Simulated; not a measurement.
# Thickness series of a TaN/AlN/TaC junction, part 5 of 7

Wanted: T(E), the conductance and its decay constant for TaN/AlN/TaC. The lower electrode is TaN rock salt(111), the upper one TaC rock salt(111); the barrier is AlN zinc blende(111) (whole bilayers). In the first transport cell, after relaxation, the nearest pair of electrode and barrier is Ta–N at 2.06 Å, along the normal, at the lower face and C–Al at 1.99 Å, along the normal, at the upper one. All share a net of side 3.118 Å, which strains the lower electrode by -0.2 %, the upper one by -1.6 % and the barrier by +0.2 %, against typed lattice constants near PBE's. The first steps treat the bulk electrodes alone.

PBE DFT, plane waves, PAW files (the session's first sound run).

So far, transmission at the Fermi level (a spin, zone mean): step 5 (T(E) of the junction) 0.00207; step 6 (conductance, atomic planes in the barrier 4, gap between the electrodes 7.2 Å) 0.0276; step 7 (conductance, 36 atoms) 0.00231. Also channels of the lower lead: step 5 1.88; step 7 1.85.

### Step 8. Conductance, atomic planes in the barrier 8, gap between the electrodes 12.29 Å

Level of this step: PBE DFT, plane waves, PAW files; ballistic transmission by layer matching between semi-infinite leads.

System of this step: TaN/AlN/TaC. The cell holds 38 atoms: 15 Ta, 11 N, 4 Al and 8 C. Its edges and angles: a = 3.118 Å, b = 3.118 Å, c = 62.303 Å, α = 90.0°, β = 90.0°, γ = 120.0°. Regions: left electrode, 15 atoms (8 Ta and 7 N); barrier, 8 atoms (4 N and 4 Al); right electrode, 15 atoms (8 C and 7 Ta). Vacuum lies along c.

Barrier layers are added or taken out in the middle, and the relaxed faces stay.

input.yaml

```yaml
crystal:
  lattice:
    - [3.118, 0.0, 0.0]
    - [-1.559, 2.700267209, 0.0]
    - [0.0, 0.0, 62.3032152761]
  atoms:
    - { symbol: Ta, position: [0.33333333, 0.66666667, 0.112353752] }
    - { symbol: "N", position: [0.66666667, 0.33333333, 0.1328477233] }
    - { symbol: Ta, position: [0.0, 0.0, 0.1533416945] }
    - { symbol: "N", position: [0.33333333, 0.66666667, 0.1738356658] }
    - { symbol: Ta, position: [0.66666667, 0.33333333, 0.194329637] }
    - { symbol: "N", position: [0.0, 0.0, 0.2148236082] }
    - { symbol: Ta, position: [0.33333333, 0.66666667, 0.2353175795] }
    - { symbol: "N", position: [0.66666667, 0.33333333, 0.2558115507] }
    - { symbol: Ta, position: [0.0, 0.0, 0.276305522] }
    - { symbol: "N", position: [0.33333333, 0.66666667, 0.2967994932] }
    - { symbol: Ta, position: [0.66666667, 0.33333333, 0.3172934644] }
    - { symbol: "N", position: [0.0, 0.0, 0.3377874357] }
    - { symbol: Ta, position: [0.33333333, 0.66666667, 0.3582814069] }
    - { symbol: "N", position: [0.66666667, 0.33333333, 0.3787753782] }
    - { symbol: Ta, position: [0.0, 0.0, 0.4006314229] }
    - { symbol: "N", position: [0.0, 0.0, 0.4336496557] }
    - { symbol: Al, position: [0.33333333, 0.66666667, 0.4433858907] }
    - { symbol: "N", position: [0.33333333, 0.66666667, 0.4737676224] }
    - { symbol: Al, position: [0.66666667, 0.33333333, 0.4842656211] }
    - { symbol: "N", position: [0.66666667, 0.33333333, 0.51454913] }
    - { symbol: Al, position: [0.0, 0.0, 0.5250471287] }
    - { symbol: "N", position: [0.0, 0.0, 0.5553306377] }
    - { symbol: Al, position: [0.33333333, 0.66666667, 0.5658912824] }
    - { symbol: C, position: [0.33333333, 0.66666667, 0.5978154651] }
    - { symbol: Ta, position: [0.66666667, 0.33333333, 0.6151636374] }
    - { symbol: C, position: [0.0, 0.0, 0.6361238382] }
    - { symbol: Ta, position: [0.33333333, 0.66666667, 0.657084039] }
    - { symbol: C, position: [0.66666667, 0.33333333, 0.6780442398] }
    - { symbol: Ta, position: [0.0, 0.0, 0.6990044406] }
    - { symbol: C, position: [0.33333333, 0.66666667, 0.7199646414] }
    - { symbol: Ta, position: [0.66666667, 0.33333333, 0.7409248423] }
    - { symbol: C, position: [0.0, 0.0, 0.7618850431] }
    - { symbol: Ta, position: [0.33333333, 0.66666667, 0.7828452439] }
    - { symbol: C, position: [0.66666667, 0.33333333, 0.8038054447] }
    - { symbol: Ta, position: [0.0, 0.0, 0.8247656455] }
    - { symbol: C, position: [0.33333333, 0.66666667, 0.8457258463] }
    - { symbol: Ta, position: [0.66666667, 0.33333333, 0.8666860472] }
    - { symbol: C, position: [0.0, 0.0, 0.887646248] }
kpoints:
  mp_grid: { grid: [12, 12, 1] }
scf:
  occupations: { method: fermi_dirac, width: 0.1 }
  max_iter: 150
hamiltonian:
  xc: pbe
output:
  transmission:
    kmesh: [30, 30]
    e_range: [-0.26, 0.27]
    de: 0.0375
    leads: [[6, 8], [30, 32]]
```

The run is started by

```console
$ dft run input.yaml --threads 4 --pin off --max-ram 12288MiB --backend cpu --events-out ev --progress --plain --runs-dir out
```

Numbers of over 12 decimals in the logs are rounded to 6 here.

Output:

```text
[...]
Crystal: 38 atoms, lattice volume = 524.558 Å³
Basis set: ecut = 420 eV, 10181 PW (Γ)
Bands: 185, of which v1, the nominal top of the filled ones, is band 147 counted from 1 (146 counted from 0)
Symmetry: 6 space group operations
[...]
k-points: 19 of 144 (time reversal used)
[...]
channels       : 1.846667e0 a spin
[...]
slowest decay  : 0.0274 /Å at (0.3333, 0.3333)
[...]
filled         : 19.1 meV under the level at which it is neutral
    channels       : 1.233333e0 a spin
[...]
slowest decay  : 0.1462 /Å at (0.3333, 0.3000)
  junction   : crystal 0 to crystal 1, 17.09 to 46.04 Å
    transmission   : 2.942504e-4 a spin
[...]
resistance     : 3.5628e0 Ω µm² beyond half of each lead's own
[key lines of the parts left out:]
SCF converged after 10 iterations
Free energy (F): -157389.649002 eV
Fermi energy:    12.957171 eV
```

The job ended after 3.9 min (4 threads of Intel Xeon Platinum 8259CL at 2.50GHz (Skylake/Cascade Lake), shared host; peak memory 2.9 GiB).

One spin. Transmission, zone mean against energy, zero at the Fermi level:

```
energy (eV)  transmission, zone mean
     -0.260                   1.3e-4
     -0.223                   1.4e-4
     -0.185                   1.6e-4
     -0.147                   1.8e-4
     -0.110                   2.0e-4
     -0.072                   2.4e-4
     -0.035                   2.7e-4
      0.003                   2.9e-4
      0.040                   3.4e-4
      0.077                   4.2e-4
      0.115                   5.3e-4
      0.152                   6.4e-4
      0.190                   7.1e-4
      0.228                   4.7e-4
      0.265                   2.9e-4
```

G = 2.8e11 S/m² (1/G = 3.56 Ω µm²), 0.13 times the step before of this kind. The largest error estimate is 28 %, from the leads' potential steps. In the worse lead the potential repeats within 18 meV, which the program lets pass, though it still puts 28 % of error on the junction's conductance through them.

### Step 9. Conductance on a fine mesh, atomic planes in the barrier 12, gap between the electrodes 17.37 Å

System of this step: TaN/AlN/TaC. The cell holds 42 atoms: 15 Ta, 13 N, 6 Al and 8 C. Its edges and angles: a = 3.118 Å, b = 3.118 Å, c = 67.385 Å, α = 90.0°, β = 90.0°, γ = 120.0°. Regions: left electrode, 15 atoms (8 Ta and 7 N); barrier, 12 atoms (6 N and 6 Al); right electrode, 15 atoms (8 C and 7 Ta). Vacuum lies along c.

Barrier layers are added or taken out in the middle, and the relaxed faces stay.

input.yaml

```yaml
crystal:
  lattice:
    - [3.118, 0.0, 0.0]
    - [-1.559, 2.700267209, 0.0]
    - [0.0, 0.0, 67.3848533742]
  atoms:
    - { symbol: Ta, position: [0.33333333, 0.66666667, 0.1038809117] }
    - { symbol: "N", position: [0.66666667, 0.33333333, 0.122829388] }
    - { symbol: Ta, position: [0.0, 0.0, 0.1417778644] }
    - { symbol: "N", position: [0.33333333, 0.66666667, 0.1607263408] }
    - { symbol: Ta, position: [0.66666667, 0.33333333, 0.1796748171] }
    - { symbol: "N", position: [0.0, 0.0, 0.1986232935] }
    - { symbol: Ta, position: [0.33333333, 0.66666667, 0.2175717699] }
    - { symbol: "N", position: [0.66666667, 0.33333333, 0.2365202463] }
    - { symbol: Ta, position: [0.0, 0.0, 0.2554687226] }
    - { symbol: "N", position: [0.33333333, 0.66666667, 0.274417199] }
    - { symbol: Ta, position: [0.66666667, 0.33333333, 0.2933656754] }
    - { symbol: "N", position: [0.0, 0.0, 0.3123141517] }
    - { symbol: Ta, position: [0.33333333, 0.66666667, 0.3312626281] }
    - { symbol: "N", position: [0.66666667, 0.33333333, 0.3502111045] }
    - { symbol: Ta, position: [0.0, 0.0, 0.3704189374] }
    - { symbol: "N", position: [0.0, 0.0, 0.4009471937] }
    - { symbol: Al, position: [0.33333333, 0.66666667, 0.409949198] }
    - { symbol: "N", position: [0.33333333, 0.66666667, 0.4380397774] }
    - { symbol: Al, position: [0.66666667, 0.33333333, 0.4477460992] }
    - { symbol: "N", position: [0.66666667, 0.33333333, 0.475745863] }
    - { symbol: Al, position: [0.0, 0.0, 0.4854521848] }
    - { symbol: "N", position: [0.0, 0.0, 0.5134519485] }
    - { symbol: Al, position: [0.33333333, 0.66666667, 0.5231582704] }
    - { symbol: "N", position: [0.33333333, 0.66666667, 0.5511580341] }
    - { symbol: Al, position: [0.66666667, 0.33333333, 0.560864356] }
    - { symbol: "N", position: [0.66666667, 0.33333333, 0.5888641197] }
    - { symbol: Al, position: [0.0, 0.0, 0.5986283633] }
    - { symbol: C, position: [0.0, 0.0, 0.6281450741] }
    - { symbol: Ta, position: [0.33333333, 0.66666667, 0.644184983] }
    - { symbol: C, position: [0.66666667, 0.33333333, 0.6635645296] }
    - { symbol: Ta, position: [0.0, 0.0, 0.6829440761] }
    - { symbol: C, position: [0.33333333, 0.66666667, 0.7023236227] }
    - { symbol: Ta, position: [0.66666667, 0.33333333, 0.7217031693] }
    - { symbol: C, position: [0.0, 0.0, 0.7410827158] }
    - { symbol: Ta, position: [0.33333333, 0.66666667, 0.7604622624] }
    - { symbol: C, position: [0.66666667, 0.33333333, 0.779841809] }
    - { symbol: Ta, position: [0.0, 0.0, 0.7992213555] }
    - { symbol: C, position: [0.33333333, 0.66666667, 0.8186009021] }
    - { symbol: Ta, position: [0.66666667, 0.33333333, 0.8379804487] }
    - { symbol: C, position: [0.0, 0.0, 0.8573599952] }
    - { symbol: Ta, position: [0.33333333, 0.66666667, 0.8767395418] }
    - { symbol: C, position: [0.66666667, 0.33333333, 0.8961190883] }
kpoints:
  mp_grid: { grid: [12, 12, 1] }
scf:
  occupations: { method: fermi_dirac, width: 0.1 }
  max_iter: 150
hamiltonian:
  xc: pbe
output:
  transmission:
    kmesh: [30, 30]
    e_range: [-0.26, 0.27]
    de: 0.0375
    leads: [[6, 8], [34, 36]]
```

Output:

```text
[...]
Crystal: 42 atoms, lattice volume = 567.342 Å³
Basis set: ecut = 420 eV, 11025 PW (Γ)
Bands: 197, of which v1, the nominal top of the filled ones, is band 155 counted from 1 (154 counted from 0)
Symmetry: 6 space group operations
[...]
k-points: 19 of 144 (time reversal used)
[...]
channels       : 1.846667e0 a spin
[...]
slowest decay  : 0.0274 /Å at (0.3333, 0.3333)
[...]
filled         : 19.1 meV under the level at which it is neutral
    channels       : 1.233333e0 a spin
[...]
slowest decay  : 0.1462 /Å at (0.3333, 0.3000)
  junction   : crystal 0 to crystal 1, 17.09 to 51.12 Å
    transmission   : 5.550382e-6 a spin
[...]
resistance     : 1.8877e2 Ω µm² beyond half of each lead's own
[key lines of the parts left out:]
SCF converged after 11 iterations
Free energy (F): -159238.063091 eV
Fermi energy:    12.612756 eV
```

Wall time 4.2 min (4 threads); peak memory 3.3 GiB; 15 min of CPU time.

G = 5.3e9 S/m² (1/G = 189 Ω µm²), 0.019 times the step before of this kind. The largest error estimate is 24 %, from the leads' potential steps. In the worse lead the potential repeats within 18 meV, which the program lets pass, though it still puts 24 % of error on the junction's conductance through them.

### Step 10. Conductance on a fine mesh, atomic planes in the barrier 14, gap between the electrodes 19.91 Å

System of this step: TaN/AlN/TaC. The cell holds 44 atoms: 15 Ta, 14 N, 7 Al and 8 C. Its edges and angles: a = 3.118 Å, b = 3.118 Å, c = 69.926 Å, α = 90.0°, β = 90.0°, γ = 120.0°. Regions: left electrode, 15 atoms (8 Ta and 7 N); barrier, 14 atoms (7 N and 7 Al); right electrode, 15 atoms (8 C and 7 Ta). Vacuum lies along c.

Barrier layers are added or taken out in the middle, and the relaxed faces stay.

input.yaml

```yaml
crystal:
  lattice:
    - [3.118, 0.0, 0.0]
    - [-1.559, 2.700267209, 0.0]
    - [0.0, 0.0, 69.9256724232]
  atoms:
    - { symbol: Ta, position: [0.33333333, 0.66666667, 0.1001062951] }
    - { symbol: "N", position: [0.66666667, 0.33333333, 0.1183662597] }
    - { symbol: Ta, position: [0.0, 0.0, 0.1366262243] }
    - { symbol: "N", position: [0.33333333, 0.66666667, 0.1548861889] }
    - { symbol: Ta, position: [0.66666667, 0.33333333, 0.1731461535] }
    - { symbol: "N", position: [0.0, 0.0, 0.191406118] }
    - { symbol: Ta, position: [0.33333333, 0.66666667, 0.2096660826] }
    - { symbol: "N", position: [0.66666667, 0.33333333, 0.2279260472] }
    - { symbol: Ta, position: [0.0, 0.0, 0.2461860118] }
    - { symbol: "N", position: [0.33333333, 0.66666667, 0.2644459764] }
    - { symbol: Ta, position: [0.66666667, 0.33333333, 0.282705941] }
    - { symbol: "N", position: [0.0, 0.0, 0.3009659056] }
    - { symbol: Ta, position: [0.33333333, 0.66666667, 0.3192258701] }
    - { symbol: "N", position: [0.66666667, 0.33333333, 0.3374858347] }
    - { symbol: Ta, position: [0.0, 0.0, 0.3569593959] }
    - { symbol: "N", position: [0.0, 0.0, 0.3863783775] }
    - { symbol: Al, position: [0.33333333, 0.66666667, 0.3950532851] }
    - { symbol: "N", position: [0.33333333, 0.66666667, 0.4221231652] }
    - { symbol: Al, position: [0.66666667, 0.33333333, 0.4314767981] }
    - { symbol: "N", position: [0.66666667, 0.33333333, 0.4584591625] }
    - { symbol: Al, position: [0.0, 0.0, 0.4678127955] }
    - { symbol: "N", position: [0.0, 0.0, 0.4947951599] }
    - { symbol: Al, position: [0.33333333, 0.66666667, 0.5041487928] }
    - { symbol: "N", position: [0.33333333, 0.66666667, 0.5311311573] }
    - { symbol: Al, position: [0.66666667, 0.33333333, 0.5404847902] }
    - { symbol: "N", position: [0.66666667, 0.33333333, 0.5674671546] }
    - { symbol: Al, position: [0.0, 0.0, 0.5768207876] }
    - { symbol: "N", position: [0.0, 0.0, 0.603803152] }
    - { symbol: Al, position: [0.33333333, 0.66666667, 0.6132126021] }
    - { symbol: C, position: [0.33333333, 0.66666667, 0.6416567937] }
    - { symbol: Ta, position: [0.66666667, 0.33333333, 0.6571138765] }
    - { symbol: C, position: [0.0, 0.0, 0.6757892479] }
    - { symbol: Ta, position: [0.33333333, 0.66666667, 0.6944646194] }
    - { symbol: C, position: [0.66666667, 0.33333333, 0.7131399908] }
    - { symbol: Ta, position: [0.0, 0.0, 0.7318153622] }
    - { symbol: C, position: [0.33333333, 0.66666667, 0.7504907336] }
    - { symbol: Ta, position: [0.66666667, 0.33333333, 0.769166105] }
    - { symbol: C, position: [0.0, 0.0, 0.7878414764] }
    - { symbol: Ta, position: [0.33333333, 0.66666667, 0.8065168478] }
    - { symbol: C, position: [0.66666667, 0.33333333, 0.8251922192] }
    - { symbol: Ta, position: [0.0, 0.0, 0.8438675906] }
    - { symbol: C, position: [0.33333333, 0.66666667, 0.8625429621] }
    - { symbol: Ta, position: [0.66666667, 0.33333333, 0.8812183335] }
    - { symbol: C, position: [0.0, 0.0, 0.8998937049] }
kpoints:
  mp_grid: { grid: [12, 12, 1] }
scf:
  occupations: { method: fermi_dirac, width: 0.1 }
  max_iter: 150
hamiltonian:
  xc: pbe
output:
  transmission:
    kmesh: [30, 30]
    e_range: [-0.26, 0.27]
    de: 0.0375
    leads: [[6, 8], [36, 38]]
```

Output:

```text
[...]
Crystal: 44 atoms, lattice volume = 588.735 Å³
Basis set: ecut = 420 eV, 11429 PW (Γ)
Bands: 203, of which v1, the nominal top of the filled ones, is band 159 counted from 1 (158 counted from 0)
Symmetry: 6 space group operations
[...]
k-points: 19 of 144 (time reversal used)
[...]
channels       : 1.846667e0 a spin
[...]
slowest decay  : 0.0274 /Å at (0.3333, 0.3333)
[...]
filled         : 19.0 meV under the level at which it is neutral
    channels       : 1.233333e0 a spin
[...]
slowest decay  : 0.1462 /Å at (0.3333, 0.3000)
  junction   : crystal 0 to crystal 1, 17.09 to 53.66 Å
    transmission   : 1.284113e-6 a spin
[...]
resistance     : 8.4030e2 Ω µm² beyond half of each lead's own
[key lines of the parts left out:]
SCF converged after 12 iterations
Free energy (F): -160162.270094 eV
Fermi energy:    12.459479 eV
```

Run time: 4.6 min. Hardware: 4 threads; peak memory 3.5 GiB; 17 min of CPU time.

One spin. The transmission, zone mean by energy, zero at the Fermi level:

```
energy (eV)  transmission, zone mean
     -0.260                   6.3e-7
     -0.223                   7.0e-7
     -0.185                   7.7e-7
     -0.147                   8.7e-7
     -0.110                   9.9e-7
     -0.072                   1.1e-6
     -0.035                   1.2e-6
      0.003                   1.3e-6
      0.040                   1.4e-6
      0.077                   1.5e-6
      0.115                   1.5e-6
      0.152                   1.4e-6
      0.190                   1.1e-6
      0.228                   9.3e-7
      0.265                   8.1e-7
```

G = 1.2e9 S/m² (1/G = 840 Ω µm²), 0.22 times the step before of this kind. The largest error estimate is 19 %, from the mesh across the current. In the worse lead the potential repeats within 18 meV, which the program lets pass, though it still puts 18 % of error on the junction's conductance through them.

(Part 5 of 7 ends here.)

[Logs are printed without paths, hosts, clocks, repeated set-up lines and the standing remarks that a program may print on its own settings, such as how far it seeks lower states.]

[Hosts, paths, dates, database ids (printed as entryN), source tags and the programs' standing remarks are cut or masked in the printed files.]
